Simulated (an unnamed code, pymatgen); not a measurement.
# What does NaN2 look like in a diffractometer?

```
sample
1.0
    3.0886577400     0.0000000000     0.0000000000
   -1.5443288700     2.6748560600     0.0000000000
    0.0000000000     0.0000000000     3.6507537200
Na N
1 2
Direct
0.00000000 0.00000000 0.00000000
0.66666667 0.33333333 0.50000000
0.33333333 0.66666667 0.50000000
```

A made-up structure: cell and coordinates come from a r2SCAN relaxation of a made-up starting structure.

Q: Which lines appear with Cu Kα1 X-rays, λ = 1.54056 Å between 10° and 120°, and how strong are they (lines of intensity 1 or more; no thermal factor)?

```csv
2θ (°),d (Å),I,hkl
24.361,3.6508,1.5,001
33.473,2.6749,8.0,100
41.831,2.1577,100.0,101
49.920,1.8254,16.0,002
59.839,1.5443,24.4,110
61.445,1.5078,3.7,102
70.331,1.3374,1.2,200
75.668,1.2558,12.1,201
81.588,1.1790,15.9,112
88.119,1.1077,7.5,103
91.121,1.0788,1.0,202
104.478,0.9743,10.7,211
115.123,0.9127,1.5,004
117.693,0.9001,5.1,203
119.517,0.8916,4.6,300
```

The strongest lines are 101 at 41.83°, 110 at 59.84° and 002 at 49.92°. These are simulated lines (pymatgen; kinematic powder X-ray diffraction, neutral independent atoms without anomalous dispersion, Lorentz-polarisation factor of an unpolarised beam without monochromator).

Intensity goes as |F|² × multiplicity × Lorentz-polarisation factor, with F = Σ f exp(−B s²) × Σ exp 2πi(hx + ky + lz) over the elements, s = sin θ/λ (f in electrons):

| hkl | s (Å⁻¹) | Na: f·T × phase sum | N: f·T × phase sum | abs F | m | LP | I |
| --- | --- | --- | --- | --- | --- | --- | --- |
| 101 | 0.232 | 7.86 × (1.00) | 4.08 × (1.00) | 11.9 | 12 | 13.1 | 100.0 |
| 100 | 0.187 | 8.51 × (1.00) | 4.77 × (-1.00) | 3.7 | 6 | 21.4 | 8.0 |
| 203 | 0.555 | 3.66 × (1.00) | 1.80 × (1.00) | 5.5 | 12 | 3.2 | 5.1 |

For 101, |F| is 75 % of what all atoms in phase would give; for 100 it is 21 %.

What the underlying runs cost (NaN2), all on 4 threads of Arm Neoverse V2, shared host:

| program | run | level | atoms | k-mesh | cutoff | wall time |
| --- | --- | --- | --- | --- | --- | --- |
| pymatgen | X-ray powder pattern | – | – | – | – | 1.4 s |
| unnamed code | cell relaxation | r2SCAN | 3 | 9×9×7 | 500 eV | 7.7 s |

[Logs are printed without paths, hosts, clocks, repeated set-up lines and the standing remarks that a program may print on its own settings, such as how far it seeks lower states.]

[A formula made up here can match a known compound.]
